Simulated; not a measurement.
# Simulated STM of 1T-HgI2, 2 layers, AB, part 2 of 2

Aim: Tersoff-Hamann images and vacuum spectra of 1T-HgI2, 2 layers, AB.

Plane-wave DFT, LDA, built-in PAW (the session's first sound run).

So far. Step 2 (Relaxing the slab): The lattice constant a goes from 3.708 to 4.202 Å. Step 3 (Band densities for the images): Over the biases and setpoints the corrugation runs from 0.091 to 0.81 Å.

## (4) Varying the input

A run with a changed input: it repeats the earlier run that gave the images with kpoints.mp_grid.grid from [18, 18, 1] to [5, 5, 1]; its output block differs too.

The input, input.yaml:

```yaml
crystal:
  lattice:
    - [4.2015628974, 0.0, 0.0]
    - [-2.1007814487, 3.6386602047, 0.0]
    - [0.0, 0.0, 27.0413231381]
  atoms:
    - { symbol: I, position: [0.6666666667, 0.3333333333, 0.3143337313] }
    - { symbol: Hg, position: [0.0, 0.0, 0.3773918587] }
    - { symbol: I, position: [0.3333333333, 0.6666666667, 0.4406552621] }
    - { symbol: I, position: [0.0, 0.0, 0.5593447379] }
    - { symbol: Hg, position: [0.3333333333, 0.6666666667, 0.6226081413] }
    - { symbol: I, position: [0.6666666667, 0.3333333333, 0.6856662687] }
kpoints:
  mp_grid: { grid: [5, 5, 1] }
hamiltonian:
  xc: lda
scf:
  occupations: { method: fermi_dirac, width: 0.05 }
  convergence: { dr2_threshold: 1.0e-09 }
  n_extra_bands: 13
efield:
  axis: 3
  dipole_correction: true
  ramp_position: 0.97
  ramp_width: 0.06
output:
  band_densities: [{ e_range: [-1.5, 0] }, { e_range: [0, 1.5] }]
  write_potential: true
  write_density: true
  volumetric_format: npy
```

Run with:

```
$ dft run input.yaml --threads 2 --pin off --max-ram 3072MiB --backend cpu --events-out ev --progress --plain --runs-dir out
```

Run time: 18 s. Hardware: 2 threads of Arm Neoverse N1, shared host; peak memory 0.65 GiB.

```
                                    quantity  this run  earlier run  difference
              decay constant at -1.5 V (Å⁻¹)     1.444        1.451     -0.0066
corrugation at -1.5 V, setpoint from 3 Å (Å)    0.8393       0.7357        0.10
              decay constant at +1.5 V (Å⁻¹)     1.246        1.206       0.040
corrugation at +1.5 V, setpoint from 3 Å (Å)    0.1399       0.2134      -0.074
```

What moves beyond 0.01 in its unit (for the dipole 0.5 % and 5e-5 e·Å, for corrugations under 0.1 Å a tenth of their size): corrugation at -1.5 V, setpoint from 3 Å (+0.104 Å), corrugation at +1.5 V, setpoint from 3 Å (-0.0736 Å) and decay constant at +1.5 V (+0.0396 Å⁻¹).

The change shows in the results, which are not taken further.

## (5) A changed input: basis.ecutwfc = "40.4 Ry" and hamiltonian.xc = "pbe"

This step: plane-wave DFT, LDA, built-in PAW; Tersoff-Hamann images, but for the change named below.

Another changed input: it repeats the earlier run that gave the images with basis.ecutwfc to 40.4 Ry and hamiltonian.xc from lda to pbe; its output block differs too.

Edit input.yaml of step 4 so:

```diff
@@ -13,5 +13,5 @@
 kpoints:
-  mp_grid: { grid: [5, 5, 1] }
+  mp_grid: { grid: [18, 18, 1] }
 hamiltonian:
-  xc: lda
+  xc: pbe
 scf:
@@ -30 +30,3 @@
   volumetric_format: npy
+basis:
+  ecutwfc: "40.4 Ry"
```

The job ended after 3.3 min (2 threads; peak memory 1.9 GiB).

This step gave:

- dipole along the normal: -1.08e-5 e·Å
- decay constant at -1.5 V: 1.419 Å⁻¹
- decay constant at +1.5 V: 1.176 Å⁻¹

Tip height over the top atom over a1 and a2. Constant current at the density 1.525e-04 e/Å^3, sample bias -1.5 V.

Ten even steps from '_' (2.52 Å) to '@' (3.29 Å):
```
____..::--==++++++++++++==--::..____
....::::----==========----::::......
::::::::::------------::::::::::::::
==----::::::::::::::::::----========
++==----::........::----==++++++++++
++++==--::......::--==++++**********
**++==--::....::--==++**############
**++==--::..::--==++**##%%%%%%%%%%##
##++==--::::--==++####%%@@@@@@@@%%##
**++==--::--==++**##%%@@@@@@@@@@%%##
**++--::::--++**##%%@@@@@@@@@@@@%%##
++==--::--==++##%%@@@@@@@@@@@@@@%%##
++--::::--++**##%%@@@@@@@@@@@@%%##**
==::::::==++**##%%@@@@@@@@@@%%##**++
::....::==++**##%%@@@@@@@@%%##**++==
..__..::==++**##%%%%%%%%%%##**++==::
____..::==++**############**++==::..
____..::==++++****##****++++==::..__
```
Columns: a1 from 0 to 0.944; rows upwards: a2 from 0 to 0.944.

Tip height over the top atom over a1 and a2. Constant current at the density 7.871e-05 e/Å^3, sample bias +1.5 V.

Ten even steps from '_' (2.84 Å) to '@' (3.05 Å):
```
############************############
######****++++======++++****########
%%##**++====--::::--====++**##%%%%%%
%%##**==--::......::--==**##%%%%%%%%
%%##++==::..____..::==++##%%%%@@@@%%
##**++--..______..--++**##%%@@@@@@%%
##**==::..____..::==**##%%@@@@@@@@%%
##**==::......::==**##%%@@@@@@@@@@%%
##**==--::::--==**##%%@@@@@@@@@@@@%%
##**++==--==++**##%%@@@@@@@@@@@@@@%%
##**++====++**##%%@@@@@@@@@@@@@@@@%%
####**++**####%%@@@@@@@@@@@@@@@@@@%%
%%##****##%%%%@@@@@@@@@@@@@@@@@@@@%%
%%######%%%%@@@@@@@@@@@@@@@@@@@@@@%%
%%####%%%%@@@@@@@@@@@@@@@@@@@@@@@@%%
######%%%%@@@@@@@@@@@@@@@@@@@@@@%%%%
######%%%%%%%%%%%%%%%%%%%%%%%%%%%%##
######%%%%%%##############%%%%%%####
```
Columns: a1 from 0 to 0.944; rows upwards: a2 from 0 to 0.944.

```
                                    quantity  this run  earlier run  difference
              decay constant at -1.5 V (Å⁻¹)     1.419        1.451      -0.032
corrugation at -1.5 V, setpoint from 3 Å (Å)    0.7713       0.7357       0.036
              decay constant at +1.5 V (Å⁻¹)     1.176        1.206      -0.030
corrugation at +1.5 V, setpoint from 3 Å (Å)    0.2156       0.2134      0.0022
```

What moves beyond 0.01 in its unit (for the dipole 0.5 % and 5e-5 e·Å, for corrugations under 0.1 Å a tenth of their size): corrugation at -1.5 V, setpoint from 3 Å (+0.0355 Å), decay constant at -1.5 V (-0.0319 Å⁻¹) and decay constant at +1.5 V (-0.0301 Å⁻¹).

## (6) Summary of results

```yaml
filled_states_sample_bias_minus_1_v_setpoint_the_mean_density_at_3_a: corrugation 0.81 Å, highest over I
filled_states_sample_bias_minus_1_v_setpoint_the_mean_density_at_5_a: corrugation 0.31 Å, highest over I
filled_states_sample_bias_minus_1p5_v_setpoint_the_mean_density_at_3_a: corrugation 0.74 Å, highest over I
filled_states_sample_bias_minus_1p5_v_setpoint_the_mean_density_at_5_a: corrugation 0.31 Å, highest over I
filled_states_sample_bias_minus_2p5_v_setpoint_the_mean_density_at_3_a: corrugation 0.62 Å, highest over I
filled_states_sample_bias_minus_2p5_v_setpoint_the_mean_density_at_5_a: corrugation 0.23 Å, highest over I
empty_states_sample_bias_plus_1_v_setpoint_the_mean_density_at_3_a: corrugation 0.39 Å, highest 2.4 Å off the nearest upper atom (I)
empty_states_sample_bias_plus_1_v_setpoint_the_mean_density_at_5_a: corrugation 0.39 Å, highest 2.4 Å off the nearest upper atom (I)
empty_states_sample_bias_plus_1p5_v_setpoint_the_mean_density_at_3_a: corrugation 0.21 Å, highest over I
empty_states_sample_bias_plus_1p5_v_setpoint_the_mean_density_at_5_a: corrugation 0.092 Å, highest 2.4 Å off the nearest upper atom (I)
empty_states_sample_bias_plus_2p5_v_setpoint_the_mean_density_at_3_a: corrugation 0.34 Å, highest over I
empty_states_sample_bias_plus_2p5_v_setpoint_the_mean_density_at_5_a: corrugation 0.091 Å, highest over I
```

**Reading.** The bright spots lie over I in the filled states and over a site between the upper atoms or, by bias and height, over I in the empty states, with corrugations from 0.091 to 0.81 Å. Between 3 and 5 Å the density falls as exp(−2κz) with κ from 1.09 to 1.45 Å⁻¹, so the current drops by a factor of 8.9 to 18 per ångström. Biases count from the Fermi level of the run, which lies in the gap, so windows that don't reach a band edge give no image. The Tersoff-Hamann model takes an s-wave tip and leaves out forces between tip and sample. Spin-orbit coupling is left out, which matters for the bands of elements this heavy.

[Logs are printed without paths, hosts, clocks, repeated set-up lines and the standing remarks that a program may print on its own settings, such as how far it seeks lower states.]

[Hosts, paths, dates, database ids (printed as entryN), source tags and the programs' standing remarks are cut or masked in the printed files.]
